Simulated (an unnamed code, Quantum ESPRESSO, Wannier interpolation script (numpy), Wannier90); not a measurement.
# 2H MnSeTe monolayer: anomalous Hall and Nernst conductivities from Wannier functions, part 3 of 3

Aim: the intrinsic anomalous Hall and Nernst conductivities of 2H MnSeTe monolayer, and how far they are converged.

Quantum ESPRESSO and Wannier90; PBE, plane waves, spinors with spin–orbit coupling; Wannier interpolation.

So far. Step 4 (SCF on spinors): The run ends ferromagnetic, in the typed pattern.

## (11) Sums over the zone

Level of this step: Wannier interpolation of PBE plane-wave DFT on spinors with spin-orbit coupling, PseudoDojo norm-conserving fully relativistic potentials; rigid bands, intrinsic parts; majority spin along the axis (Wannier interpolation script (numpy)).

The Berry curvature peaks sharply where spin–orbit coupling splits states near the Fermi energy, so the sum is repeated on finer meshes, and a temperature smooths the occupation step.

A script takes Wannier90's subspace and gauge as they are, with no iterations of its own, and reads the exact spin matrices. Pairs of states closer than 0.02 eV are damped in the spin and orbital sums (the key broadening serves the optics alone). Meshes are rounded to multiples of the Wannier mesh, and the results are averaged over the point group, which imposes its zeros and equalities. The cell holds 16.5 Å along the normal, vacuum included. Logs give S/cm of that cell; tables and results give the sheet's conductance, and components with a current or field along the normal have no meaning. The axis is that of the majority spin, which the programs print as a positive magnetization.

The input, berry.in:

```
seed = w
model = wannier90
reduce_mesh = true
fermi_energy = 1.56506
temperature = 300
threads = 4
electrons = 19
moments = -0.000 -0.000 2.881  0.000 -0.000 -0.103  -0.000 0.000 -0.128
meshes = 55 55 1  115 115 1  175 175 1
outer_window = -12.91 20.93
frozen_window = -12.91 4.57
broadening = 0.1
plane = -0.5 -0.5 -0.0  1 0 0  0 1 0
plane_points = 61
node_window = 0.2
node_mesh = 14
```

The run is started by

```
$ python berry.py berry.in
```

The program printed:

```text
Wannier interpolation of Berry-phase quantities

 bands 94, functions 28, k-points 25 (5 5 1), neighbours 8
 states in the outer window: 86 to 93; frozen: 26 to 26
 subspace: Omega_I = 30.0914 A^2 [...]; least singular value of the projections 2.44e-01; [...]; share on the trial orbitals 0.9186
 total spread 44.1969 A^2
   n      centre (A)                     spread (A^2)
   1    0.0000    0.0000    7.4353     2.1028
   2    0.0000    0.0000    7.3786     2.2998
   3    0.0000    0.0000    8.3411     0.6886
   4    0.0000    0.0000    8.3412     1.0552
   5    0.0000   -0.0041    8.3392     0.6641
   6    0.0000   -0.0082    8.3241     0.8726
[...]
sums are averaged over 6 operations of the point group (3 with time reversal)
 Fermi level of the model for 19 electrons at 300 K: 1.6111 eV (+46 meV from the typed one)
 model ready after 1 s

 anomalous Hall conductivity at the Fermi level (S/cm)
   mesh            T = 0: yz          zx          xy    |  T: yz          zx          xy       seconds   points summed
   55   55    1          0.0         0.0        94.1  |         0.0         0.0        25.9       1.2      3025
  115  115    1          0.0         0.0        90.2  |         0.0         0.0        41.8       0.7      2500
  175  175    1          0.0         0.0        84.3  |         0.0         0.0        37.8       1.5      5550
 mesh 55 55 1: spin Hall z:xy x:yz y:zx     -21.4      -0.1       9.1; orbital     396.4    -127.0     -51.1; Nernst   0.000   0.000   1.436
 mesh 115 115 1: spin Hall z:xy x:yz y:zx     -25.0       0.0       8.7; orbital     394.6    -127.2     -48.6; Nernst   0.000   0.000   1.197
 mesh 175 175 1: spin Hall z:xy x:yz y:zx     -23.7       0.0       9.3; orbital     395.2    -127.2     -46.8; Nernst   0.000   0.000   1.248
 largest part removed by the averaging on the shifted mesh 55 55 1 (noise of model and mesh): ahc 1, shc 3, ohc 88

 at the Fermi level, T = 300 K: states below 19.000, density of states 2.766 /eV a cell
 anomalous Nernst conductivity yz zx xy (A/(m K)):     0.000     0.000     1.248
 plasma energies xx yy zz (eV):    2.284    2.284    0.000
 spin moment of the model (muB):    0.000    0.000    2.687
 orbital moment about the atoms (muB):   0.0000   0.0000   0.0492
 spin Hall conductivity ((hbar/e) S/cm); rows current, columns field
   x       -11.3        0.0        0.0
             0.0       11.3        0.0
             0.0       -9.3        0.0
   y         0.0       11.3        0.0
            11.3        0.0        0.0
             9.3        0.0        0.0
   z         0.0      -23.7        0.0
            23.7        0.0        0.0
             0.0        0.0        0.0
 orbital (atom-centred) Hall conductivity ((hbar/e) S/cm); rows current, columns field
   x        86.7        0.0        0.0
             0.0      -86.7     -127.2
             0.0       46.8        0.0
   y         0.0      -86.7      127.2
           -86.7        0.0        0.0
           -46.8        0.0        0.0
   z         0.0      395.2        0.0
          -395.2        0.0        0.0
             0.0        0.0        0.0
 Berry curvature dipole D_ab:   0.0000  -0.0130   0.0000   0.0130   0.0000   0.0000   0.0000   0.0000   0.0000

[...]
curvature map on 61 x 61 points: largest |Omega| x y z (A^2)       18.0       11.8      182.2

 touching points of neighbouring bands within 0.2 eV: 0 found (0 s; the search isn't exhaustive)
    k (fractional)              lower band  E-EF (eV)  Chern number

 done after 6 s
```

Wall time 6 s (4 threads of Intel Xeon 6975P-C (Granite Rapids), shared host); peak memory 0.19 GiB; 16 s of CPU time.

Counting electrons on the dense mesh moves the Fermi energy by +46 meV from the typed one; the mesh and smearing of the self-consistent run and the miss of the model all enter. All sums of the script use the moved value.

The model follows the run's bands within 1.5 eV of the Fermi energy to 15 meV r.m.s. and 68 meV at worst, inside the 50 and 400 meV that were set as limits.

On the meshes from coarse to fine the Hall conductance at 300 K reads 0.110, 0.178 and 0.161 e²/h. The last step changes it by about 11 %, so the sum is not converged.

On the meshes from coarse to fine the spin Hall component z:xy at 300 K reads -0.091, -0.106 and -0.101 (hbar/e) e²/h. The value is small, and the last step changes it by about 0.006.

T = 300 K, mesh [175, 175, 1]. Table of anomalous Hall conductivity, xy by shift of the Fermi energy, zero at the neutral filling:

| shift of the Fermi energy (eV) | anomalous Hall conductivity, xy (e²/h) |
| --- | --- |
| -1.50 | -0.032 |
| -1.40 | 0.451 |
| -1.35 | 0.234 |
| -1.25 | 0.015 |
| -1.20 | 0.057 |
| -1.10 | 0.373 |
| -1.00 | 0.611 |
| -0.95 | 0.602 |
| -0.85 | 0.368 |
| -0.75 | 0.09 |
| -0.70 | 0.008 |
| -0.60 | -0.036 |
| -0.55 | -0.037 |
| -0.45 | -0.035 |
| -0.35 | -0.028 |
| -0.30 | -0.022 |
| -0.20 | 0.041 |
| -0.10 | 0.282 |
| -0.05 | 0.383 |
| 0.00 | 0.161 |
| 0.05 | -0.332 |
| 0.10 | -0.266 |
| 0.20 | -0.201 |
| 0.30 | -0.618 |
| 0.35 | -0.622 |
| 0.45 | -0.698 |
| 0.55 | -0.236 |
| 0.60 | -0.452 |
| 0.70 | -0.751 |
| 0.75 | -0.634 |
| 0.85 | -0.658 |
| 0.95 | -0.534 |
| 1.00 | -0.262 |
| 1.10 | 0.515 |
| 1.20 | -0.219 |
| 1.25 | 0.04 |
| 1.35 | -0.152 |
| 1.40 | -0.36 |
| 1.50 | -0.264 |

T = 300 K, mesh [175, 175, 1]. Table of anomalous Nernst conductivity, xy by shift of the Fermi energy, zero at the neutral filling:

| shift of the Fermi energy (eV) | anomalous Nernst conductivity, xy (nA/K) |
| --- | --- |
| -1.50 | 0.845 |
| -1.40 | 0.122 |
| -1.30 | 0.57 |
| -1.20 | -0.506 |
| -1.10 | -0.944 |
| -1.00 | -0.216 |
| -0.90 | 0.667 |
| -0.80 | 0.791 |
| -0.65 | 0.12 |
| -0.55 | 0.005 |
| -0.45 | -0.013 |
| -0.35 | -0.028 |
| -0.25 | -0.181 |
| -0.15 | -0.664 |
| -0.05 | 0.254 |
| 0.00 | 2.06 |
| 0.05 | 1.56 |
| 0.15 | -0.351 |
| 0.25 | 0.929 |
| 0.35 | 0.155 |
| 0.45 | -0.295 |
| 0.55 | -0.244 |
| 0.65 | 0.802 |
| 0.80 | 0.137 |
| 0.90 | -0.366 |
| 1.00 | -2.00 |
| 1.10 | 0.621 |
| 1.20 | -0.591 |
| 1.30 | 0.473 |
| 1.40 | 0.53 |
| 1.50 | -0.847 |

Bands and moments of 0 K. Anomalous Nernst conductivity, xy against T:

| T (K) | anomalous Nernst conductivity, xy (nA/K) |
| --- | --- |
| 50 | 0.58 |
| 100 | 1.02 |
| 150 | 1.51 |
| 200 | 1.88 |
| 300 | 2.06 |
| 400 | 1.81 |
| 500 | 1.50 |

T = 300 K, mesh [175, 175, 1]. Table of spin Hall conductivity, z:xy by shift of the Fermi energy, zero at the neutral filling:

shift of the Fermi energy (eV), spin Hall conductivity, z:xy ((hbar/e) e²/h) and a bar from the least value:
```
    -1.50     -0.972 
    -1.35      0.218 ######################
    -1.20      0.623 ##############################
    -1.05      0.423 ##########################
    -0.95      0.337 #########################
    -0.80      0.149 #####################
    -0.65      0.042 ###################
    -0.50      0.038 ###################
    -0.35      0.033 ###################
    -0.20     -0.003 ##################
    -0.05     -0.196 ###############
     0.00     -0.101 ################
     0.05      0.156 #####################
     0.20      0.259 #######################
     0.35      0.247 #######################
     0.50      0.357 #########################
     0.65      0.428 ##########################
     0.80      0.359 #########################
     0.95      0.287 ########################
     1.05     -0.101 ################
     1.20      0.253 #######################
     1.35      0.503 ############################
     1.50      0.530 ############################
```

Sign(Ω) log10(1 + |Ω|/Å²), Ω along z of the filled states over k along [1.0, 0.0, 0.0] and k along [0.0, 1.0, 0.0].

Ten even steps from '_' (-1.60) to '@' (1.13), each cell a mean:
```
**++**####################++++**##======================****
****++++######%%%%%%######++++**##========================**
==****++++**##############++++****++========================
====******++******++++******++****++============++==========
--====++++++**++--==++++--==++++++++====--==================
----====++****##==..______--******++====----================
----====++##%%####==::....::++##%%####++====--==============
========**##@@@@@@%%++==----++%%@@@@%%%%**==================
========++##%%@@@@@@**++======**%%@@%%@@%%**++==============
********++**##%%@@@@##**++++++++**##@@@@%%##**++************
**********++**##%%%%**++++++++++++++**%%%%##**++************
++++++++++++****++==========++++++====++++++**++**++++++++++
**************++--..::::--====++++++====--::..::++**********
################++==::__::--==++**++++==--..__++==**########
##################++++--..::++##########++::__++==**########
##############%%%%##**==::--++##@@@@@@@@%%++--::==**##%%%%##
####******########%%####**++**##%%@@%%@@%%##**++++**####%%##
####**********############**++++**##%%%%%%##**++****########
######**********##########++++++++++********++++**++++######
########********##########++++****++============******++**##
**########################++++******====------====++****++++
++**######################++++**##++====--------======****++
```
Columns: k along [1.0, 0.0, 0.0] from -0.5 to 0.5; rows upwards: k along [0.0, 1.0, 0.0] from -0.5 to 0.5.

## (12) Spin Hall conductivity by postw90

postw90 gives one component by its own formula, as a check of size and sign.

The input, w.win:

```
(the same file with)
berry = true
berry_task = shc
shc_method = qiao
berry_kmesh = 50 50 1
shc_alpha = 1
shc_beta = 2
shc_gamma = 3
kubo_adpt_smr = false
kubo_smr_fixed_en_width = 0.05
fermi_energy_min = 0.5651
fermi_energy_max = 2.5651
fermi_energy_step = 0.1
```

The run is started by

```
$ OMP_NUM_THREADS=1 mpirun -n 4 postw90.x w > shc.out
```

The program printed:

```text
[excerpt: banners, tables of k-points and intermediate centres left out]
                                    SYSTEM
                                    ------
                              Lattice Vectors (Ang)
                    a_1     3.500312  -0.000000   0.000000
                    a_2    -1.750156   3.031359   0.000000
                    a_3     0.000000   0.000000  16.470000
                   Unit Cell Volume:     174.75832  (Ang^3)
                        Reciprocal-Space Vectors (Ang^-1)
                    b_1     1.795036   1.036364  -0.000000
                    b_2     0.000000   2.072729  -0.000000
                    b_3    -0.000000  -0.000000   0.381493
 *----------------------------------------------------------------------------*
 |   Site       Fractional Coordinate          Cartesian Coordinate (Ang)     |
 +----------------------------------------------------------------------------+
 | mn   1   0.00000   0.00000   0.50727   |    0.00000   0.00000   8.35477    |
 | se   1   0.33333   0.66667   0.59200   |   -0.00000   2.02091   9.75029    |
 | te   1   0.33333   0.66667   0.40073   |   -0.00000   2.02091   6.59994    |
 *----------------------------------------------------------------------------*
 *-------------------------------- POSTW90 -----------------------------------*
 |  Number of Wannier Functions               :                28             |
 |  Number of electrons per state             :                 1             |
 |  Scissor shift applied to conduction bands :             0.000             |
 |  Number of valence bands                   :       not defined             |
 |  Fermi energy     :      21 steps from    0.565 to    2.565 eV             |
 |  Output verbosity (1=low, 5=high)          :                 1             |
[... cut ...]
 | Completeness relation is fully satisfied [Eq. (B1), PRB 56, 12847 (1997)]  |
 +----------------------------------------------------------------------------+
 |                  b_k Vectors (Ang^-1) and Weights (Ang^2)                  |
 |                  ----------------------------------------                  |
 |            No.         b_k(x)      b_k(y)      b_k(z)        w_b           |
 |            ---        --------------------------------     --------        |
 +----------------------------------------------------------------------------+
 |                           b_k Directions (Ang^-1)                          |
 |                           -----------------------                          |
 |            No.           x           y           z                         |
 |            ---        --------------------------------                     |
 +----------------------------------------------------------------------------+
 Reading restart information from file w.chk :
 written on   at 22:57:38 ... done
 Reading overlaps from w.mmn in get_AA_R
 Computed and read Wannier centres different. This can happen for guiding_centres=T
 Reading spin matrices from w.spn in get_SS_R : Created
 Reading spin matrices from w.spn in get_SHC_R : Created
 Reading overlaps from w.mmn in get_SHC_R
 Properties calculated in module  b e r r y
   * Spin Hall Conductivity
     Qiao's SHC (Phys.Rev.B 98.214402)
     Fermi energy scan
 Calculation started
   k-points       wall      diff
 Interpolation grid: 50 50 1
 Using fixed smearing
       fixed smearing width    0.050 eV
 Output data files related to Spin Hall conductivity:
   * w-shc-fermiscan.dat
 All done: postw90 exiting
```

T = 0 K, mesh [50, 50, 1]. Table of spin Hall conductivity, z:xy by shift of the Fermi energy, zero at the Fermi energy typed for the model:

| shift of the Fermi energy (eV) | spin Hall conductivity, z:xy ((hbar/e) e²/h) |
| --- | --- |
| -1.000 | 0.423 |
| -0.900 | 0.326 |
| -0.800 | 0.187 |
| -0.700 | 0.079 |
| -0.600 | 0.039 |
| -0.500 | 0.04 |
| -0.400 | 0.034 |
| -0.300 | 0.027 |
| -0.200 | 0.02 |
| -0.100 | -0.067 |
| 0.000 | -0.201 |
| 0.100 | 0.055 |
| 0.200 | 0.363 |
| 0.300 | 0.165 |
| 0.400 | 0.209 |
| 0.500 | 0.291 |
| 0.600 | 0.08 |
| 0.700 | 0.422 |
| 0.800 | 0.356 |
| 0.900 | 0.36 |
| 1.000 | 0.316 |

The scan is centred on the Fermi energy typed for the model. At zero temperature and on this coarse mesh it is a rough check: at zero shift it gives -0.201 against -0.101 from the script's dense sum, whose Fermi energy is moved by +46 meV.

## (13) Outcome

```yaml
state: ferromagnetic
anomalous_hall_conductivity_at_300_k_sigma_xy: 0.161 e²/h
anomalous_nernst_conductivity_at_300_k_alpha_xy: 2.06 nA/K
spin_hall_conductivity_z_xy_spin_current_field_at_300_k: -0.101 (hbar/e) e²/h
wannier_functions: 28, miss along the path 15 meV r.m.s. near the Fermi energy
```

In words: At 300 K the intrinsic Hall conductivity of the sheet is 0.161 e²/h (in doubt, see below). The spin Hall conductivity z:xy is -0.101 (hbar/e) e²/h. Within ±1.0 eV this spin Hall component is largest in size, about 0.44, with the Fermi energy shifted by 0.70 eV, and it changes sign in that range; away from zero shift the mesh wasn't checked. In doubt: the Hall value (not converged in the mesh) and the spin Hall value (on a common mesh the model from a second program gives 0.0196 against -0.101 for one component). A shift of the Fermi energy by ±0.1 eV moves the largest component between -0.332 and 0.383 e²/h, so doping, disorder or another functional can change it much. The curve is so steep there that the model's miss of 15 meV alone stands for about 0.11 e²/h. The curvature on the map reaches about 182 Å². In the results only the spin Hall component with the spin along the moments is given; where spin–orbit splittings are small, it also hangs on the damping of close pairs (0.02 eV here). Only the intrinsic part is computed; wherever there are carriers, scattering adds side-jump and skew parts of either sign. The typed magnetic state was kept; it was not shown to be the lowest, and a real sample may order otherwise.

[Logs and program files are shortened in this print: banners, set-up blocks, solver, clock and traceback lines can be left out without a mark of their own.]

[Logs are printed without paths, hosts, clocks, repeated set-up lines and the standing remarks that a program may print on its own settings, such as how far it seeks lower states.]

[Hosts, paths, dates, database ids (printed as entryN), source tags and the programs' standing remarks are cut or masked in the printed files.]

[Where a cell is said to come from a database of computed structures, the database is the Materials Project.]

[Lattice constants of own cells that a recipe calls measured were typed without a cited source.]

[This study's Quantum ESPRESSO runs used version 7.5.]
